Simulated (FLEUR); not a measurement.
# Magnetic state of KCoF3 from several starts

Does KCoF3 prefer parallel or opposed moments?

Method: PBEsol; all-electron FLAPW, Dirac cores, scalar-relativistic bands, in FLEUR MaX-R8.1.

### 1. Starting point

It takes space group Pm-3m (No. 221, cubic). The conventional cell has a = 4.071 Å, b = 4.071 Å, c = 4.071 Å, α = 90.00°, β = 90.00°, γ = 90.00°. Nearest to K lie 12 F at 2.88 Å. Nearest to Co lie 6 F at 2.04 Å. Nearest to F lie 2 Co at 2.04 Å and 4 K at 2.88 Å. Farther neighbours and most contacts between anions are not listed.

Coordinates:

```
K Co F
1.0
     4.07100    0.00000    0.00000
     0.00000    4.07100    0.00000
     0.00000    0.00000    4.07100
K Co F
1 1 3
Direct
  0.00000 0.00000 0.00000
  0.50000 0.50000 0.50000
  0.00000 0.50000 0.50000
  0.50000 0.00000 0.50000
  0.50000 0.50000 0.00000
```

### 2. Order 1, typed as ferro +

The parallel start comes first: it shows whether parallel moments hold.

inpgen writes inp.xml from crystal.txt; cutoffs, mixing, functional, smearing and local orbitals are then set in the file. The k list default-1 (kpts.xml, not shown) is a Γ-centred 6×6×6 mesh; where the ranks do not divide the number of points, some are split in two of half the weight.

inp.xml reads:

```
<?xml version="1.0" encoding="UTF-8" standalone="no"?>
<fleurInput fleurInputVersion="0.39">
   <comment>
      KCoF3
   </comment>
   <calculationSetup>
      <cutoffs Kmax="4.4" Gmax="13.2" GmaxXC="13.2" numbands="0"/>
      <scfLoop itmax="130" minDistance="0.00002" maxIterBroyd="15" imix="Anderson" alpha="0.05" precondParam="0.0" spinf="2.0" sdNocoIR="T"/>
      <coreElectrons ctail="T" frcor="F" kcrel="0" coretail_lmax="0"/>
      <xcFunctional name="PBEs" relativisticCorrections="F"/>
      <magnetism jspins="2"/>
      <soc l_soc="F" theta="0.0" phi="0.0" spav="F"/>
      <expertModes spex="0" secvar="F"/>
      <geometryOptimization l_f="F" forcealpha="1.0" forcemix="BFGS" epsdisp="0.00001" epsforce="0.00001"/>
      <ldaU l_linMix="F" mixParam="0.05" spinf="1.0"/>
   </calculationSetup>
   <cell>
      <bzIntegration valenceElectrons="47.0" mode="hist" fermiSmearingEnergy="0.00110248">
         <kPointListSelection listName="default-1"/>
         <xi:include xmlns:xi="http://www.w3.org/2001/XInclude" href="kpts.xml"> </xi:include>
      </bzIntegration>
      <xi:include xmlns:xi="http://www.w3.org/2001/XInclude" href="sym.xml"> </xi:include>
      <bulkLattice scale="1.0">
         <bravaisMatrix>
            <row-1>    7.6930750532465995     0.0000000000000000     0.0000000000000000</row-1>
            <row-2>    0.0000000000000000     7.6930750532465995     0.0000000000000000</row-2>
            <row-3>    0.0000000000000000     0.0000000000000000     7.6930750532465995</row-3>
         </bravaisMatrix>
      </bulkLattice>
   </cell>
   <atomSpecies>
      <species name="Potassium (K)" element="K" atomicNumber="19">
         <mtSphere radius="2.8" gridPoints="925" logIncrement="0.013"/>
         <atomicCutoffs lmax="10" lnonsphr="8"/>
         <electronConfig flipSpins="F">
            <coreConfig>(1s1/2) (2s1/2) (2p1/2) (2p3/2)</coreConfig>
            <valenceConfig>(3s1/2) (3p1/2) (3p3/2) (4s1/2)</valenceConfig>
            <stateOccupation state="(4s1/2)" spinUp="0.500000" spinDown="0.500000"/>
         </electronConfig>
         <energyParameters s="4" p="4" d="3" f="4"/>
         <lo type="SCLO" l="0" n="3" eDeriv="0"/>
         <lo type="SCLO" l="1" n="3" eDeriv="0"/>
      </species>
      <species name="Cobalt (Co3.000" element="Co" atomicNumber="27">
         <mtSphere radius="2.4" gridPoints="793" logIncrement="0.015"/>
         <atomicCutoffs lmax="10" lnonsphr="8"/>
         <electronConfig flipSpins="F">
            <coreConfig>(1s1/2) (2s1/2) (2p1/2) (2p3/2)</coreConfig>
            <valenceConfig>(3s1/2) (3p1/2) (3p3/2) (4s1/2) (3d3/2) (3d5/2)</valenceConfig>
            <stateOccupation state="(3d3/2)" spinUp="2.0" spinDown="0.8"/>
            <stateOccupation state="(3d5/2)" spinUp="3.0" spinDown="1.2"/>
         </electronConfig>
         <energyParameters s="4" p="4" d="3" f="4"/>
         <lo type="SCLO" l="0" n="3" eDeriv="0"/>
         <lo type="SCLO" l="1" n="3" eDeriv="0"/>
      </species>
      <species name="Fluorine (F)" element="F" atomicNumber="9">
         <mtSphere radius="1.35" gridPoints="447" logIncrement="0.024"/>
         <atomicCutoffs lmax="6" lnonsphr="4"/>
         <electronConfig flipSpins="F">
            <coreConfig>(1s1/2)</coreConfig>
            <valenceConfig>(2s1/2) (2p1/2) (2p3/2)</valenceConfig>
            <stateOccupation state="(2p1/2)" spinUp="0.833333" spinDown="0.833333"/>
            <stateOccupation state="(2p3/2)" spinUp="1.666667" spinDown="1.666667"/>
         </electronConfig>
         <energyParameters s="2" p="2" d="3" f="4"/>
      </species>
   </atomSpecies>
   <atomGroups>
      <atomGroup species="Potassium (K)">
         <relPos label="                   1">.0000000000 .0000000000 .0000000000</relPos>
         <force calculate="T" relaxXYZ="TTT"/>
      </atomGroup>
      <atomGroup species="Cobalt (Co3.000">
         <relPos label="                   2">1.000/2.000 1.000/2.000 1.000/2.000</relPos>
         <force calculate="T" relaxXYZ="TTT"/>
      </atomGroup>
      <atomGroup species="Fluorine (F)">
         <relPos label="                   3">.0000000000 1.000/2.000 1.000/2.000</relPos>
         <relPos label="                   4">1.000/2.000 .0000000000 1.000/2.000</relPos>
         <relPos label="                   5">1.000/2.000 1.000/2.000 .0000000000</relPos>
         <force calculate="T" relaxXYZ="TTT"/>
      </atomGroup>
   </atomGroups>
   <output dos="F" band="F" slice="F">
      <bandDOS minEnergy="-.5*Htr" maxEnergy="0.5*Htr" sigma="0.015" storeEVData="T"/>
      <plotting iplot="0" polar="F">
         <plot TwoD="T" vec1="  1.0  0.0  0.0" vec2="  0.0  1.0  0.0" vec3="  0.0  0.0  1.0" zero="  0.0  0.0  0.0" file="plot"/>
      </plotting>
      <moessbauerParams electricFieldGradient="F" isomerShift="F" coreHyperfine="F" valenceHyperfine="F"/>
   </output>
</fleurInput>
```

crystal.txt reads:

```
KCoF3
&input film=F cartesian=F /
4.07100000000  0.00000000000  0.00000000000
0.00000000000  4.07100000000  0.00000000000
0.00000000000  0.00000000000  4.07100000000
1.8897261246
1.0 1.0 1.0

5
19 0.00000000000  0.00000000000  0.00000000000
27 0.50000000000  0.50000000000  0.50000000000 : 3.000
9 0.00000000000  0.50000000000  0.50000000000
9 0.50000000000  0.00000000000  0.50000000000
9 0.50000000000  0.50000000000  0.00000000000

&kpt div1=6 div2=6 div3=6 gamma=T /
```

Launch:

```sh
> OMP_NUM_THREADS=1 inpgen -f crystal.txt > inpgen.log  # inp.xml is then edited as shown
> OMP_NUM_THREADS=1 mpirun -n 4 fleur_MPI > fleur.log
```

Log:

```text
Welcome to FLEUR        (www.flapw.de)
      MaX-Release 8.1          (www.max-centre.eu)

 ========== k-point set info ==========
 Selected k-point list: default-1
 k-point list type: mesh
 6 x 6 x 6
 Number of k points: 20

 ------------Calculation Setup---------------------------
 Number of MPI-tasks      :            4
 Number of PE/node        :            4
 Number of OMP-threads    :            1
 k-points in parallel     :            4
 pe's per k-point         :            1
 No of k-point loops      :            5
 Eigenvalue solver        :       lapack
 Number of basis functions:          721
 Approximate size of matrices (H+S) per k-point:         0.008 GB
 --------------------------------------------------------
 Iteration:     1   Distance:      16.18911459 me/bohr^3
 Iteration:     2   Distance:      14.76664196 me/bohr^3
 Iteration:     3   Distance:       9.37093296 me/bohr^3
 Iteration:     4   Distance:       6.69576834 me/bohr^3
 Iteration:     5   Distance:       3.84402240 me/bohr^3
 Iteration:     6   Distance:       0.57273942 me/bohr^3
 Iteration:     7   Distance:       0.77013305 me/bohr^3
 Iteration:     8   Distance:       0.15525054 me/bohr^3
 Iteration:     9   Distance:       0.09113753 me/bohr^3
 Iteration:    10   Distance:       0.03506053 me/bohr^3
 Iteration:    11   Distance:       0.03264520 me/bohr^3
 Iteration:    12   Distance:       0.00512823 me/bohr^3
 Iteration:    13   Distance:       0.00603982 me/bohr^3
 Iteration:    14   Distance:       0.00071936 me/bohr^3
 Iteration:    15   Distance:       0.00045041 me/bohr^3
 Iteration:    16   Distance:       0.00037837 me/bohr^3
 Iteration:    17   Distance:       0.00010398 me/bohr^3
 Iteration:    18   Distance:       0.00005357 me/bohr^3
 Iteration:    19   Distance:       0.00001459 me/bohr^3

 ********************************************************************
 Run finished successfully
 Stop message:
   all done
 ********************************************************************

--- out.xml (last complete iteration) ---
<iteration numberForCurrentRun="   19" overallNumber="   19">
         [... left out ...]
         <bandgap value="0.0052627267" units="eV"/>
         <sumValenceSingleParticleEnergies value="-19.8575451164" units="Htr"/>
         <FermiEnergy value="0.3009121170" units="Htr"/>
         <valenceDensity>
            <mtCharges spin="1">
               <mtCharge atomType="1" total="3.9764225" s="1.0055384" p="2.9279305" d="0.0324492" f="0.0073572"/>
               <mtCharge atomType="2" total="9.3245709" s="1.1440156" p="3.1810392" d="4.9275678" f="0.0469944"/>
               <mtCharge atomType="3" total="2.7685486" s="0.7855487" p="1.9812518" d="0.0014984" f="0.0002050"/>
            </mtCharges>
            <mtCharges spin="2">
               <mtCharge atomType="1" total="3.9783515" s="1.0058100" p="2.9281844" d="0.0335871" f="0.0076096"/>
               <mtCharge atomType="2" total="6.5993758" s="1.1259038" p="3.1651170" d="2.2389421" f="0.0457309"/>
               <mtCharge atomType="3" total="2.6843654" s="0.7784794" p="1.9048210" d="0.0009164" f="0.0001184"/>
            </mtCharges>
            <spinDependentCharge spin="1" total="25.0000000" interstitial="3.3933609" mtSpheres="21.6066391"/>
            <spinDependentCharge spin="2" total="22.0000000" interstitial="3.3691766" mtSpheres="18.6308234"/>
            <totalCharge value="47.0000000000"/>
         </valenceDensity>
         [... left out ...]
         <allElectronCharges>
            <spinDependentCharge spin="1" total="38.0000000" interstitial="3.3933606" mtSpheres="34.6066394"/>
            <spinDependentCharge spin="2" total="35.0000000" interstitial="3.3691763" mtSpheres="31.6308237"/>
            <totalCharge value="72.9999999950"/>
         </allElectronCharges>
         <magneticMomentsInMTSpheres units="muBohr">
            <globalMagMoment atomType="1" vec="0.00000   0.00000  -0.00193"/>
            <localMagMoment atomType="1" vec="0.00000   0.00000  -0.00193"/>
            <globalMagMoment atomType="2" vec="0.00000   0.00000   2.72520"/>
            <localMagMoment atomType="2" vec="0.00000   0.00000   2.72520"/>
            <globalMagMoment atomType="3" vec="0.00000   0.00000   0.08418"/>
            <localMagMoment atomType="3" vec="0.00000   0.00000   0.08418"/>
         </magneticMomentsInMTSpheres>
         <moessbauerParams unitsHFF="kG" unitsIS="e/bohr^3" unitsEFG="Htr/bohr^2">
         </moessbauerParams>
         <totalEnergy value="    -2292.4658880689" units="Htr">
            <sumOfEigenvalues value="    -1290.4553275181">
               <coreElectrons value="-1270.5977824017"/>
               <valenceElectrons value="-19.8575451164"/>
            </sumOfEigenvalues>
            <densityCoulombPotentialIntegral value="-3447.7021306208"/>
            <densityEffectivePotentialIntegral value="-3606.3222784458"/>
            <chargeDenXCDenIntegral value="-121.3650640155"/>
            <FockExchangeEnergyValence value="0.0000000000"/>
            <FockExchangeEnergyCore value="0.0000000000"/>
            <atomTypeDependentContributions atomType="1">
               <electronNucleiInteractionDifferentMTs value="714.0968201045"/>
               <MadelungTerm value="-7.0942562537"/>
            </atomTypeDependentContributions>
            <atomTypeDependentContributions atomType="2">
               <electronNucleiInteractionDifferentMTs value="1666.5772806275"/>
               <MadelungTerm value="-10.2228364808"/>
            </atomTypeDependentContributions>
            <atomTypeDependentContributions atomType="3">
               <electronNucleiInteractionDifferentMTs value="346.7750714008"/>
               <MadelungTerm value="-18.3504448034"/>
            </atomTypeDependentContributions>
            <tkbTimesEntropy value="0.0005759558"/>
            <freeEnergy value="-2292.4664640248"/>
            <extrapolationTo0K value="-2292.4661760469"/>
         </totalEnergy>
         <densityConvergence units="me/bohr^3">
            <chargeDensity spin="1" distance="0.0000103704"/>
            <chargeDensity spin="2" distance="0.0000093650"/>
            <overallChargeDensity distance="0.0000145917"/>
            <spinDensity distance="0.0000133258"/>
         </densityConvergence>
      </iteration>
```

Run time: 38 s. Hardware: 4 MPI ranks of Intel Xeon Platinum 8488C (Sapphire Rapids), shared host; peak memory 0.35 GiB.

Spin moment in the muffin-tin sphere by atom:

| atom | spin moment in the muffin-tin sphere (μB) |
| --- | --- |
| K1 | 0.00 |
| Co2 | 2.73 |
| F3 | 0.08 |
| F4 | 0.08 |
| F5 | 0.08 |

Numbers from this step:

```
free energy                                                       : -62381.1904 eV
program's band gap on this mesh (in a metal only a level spacing) : 0.005263 eV
magnetization                                                     : 3 μB
final state                                                       : ferromagnetic
```

After 19 cycles the largest moment stands at 2.73 μB.

(Part 1 of 3 ends here.)

[Logs and program files are shortened in this print: banners, set-up blocks, solver, clock and traceback lines can be left out without a mark of their own.]

[Logs are printed without paths, hosts, clocks, repeated set-up lines and the standing remarks that a program may print on its own settings, such as how far it seeks lower states.]

[Hosts, paths, dates, database ids (printed as entryN), source tags and the programs' standing remarks are cut or masked in the printed files.]

[Where a cell is said to come from a database of computed structures, the database is the Materials Project.]
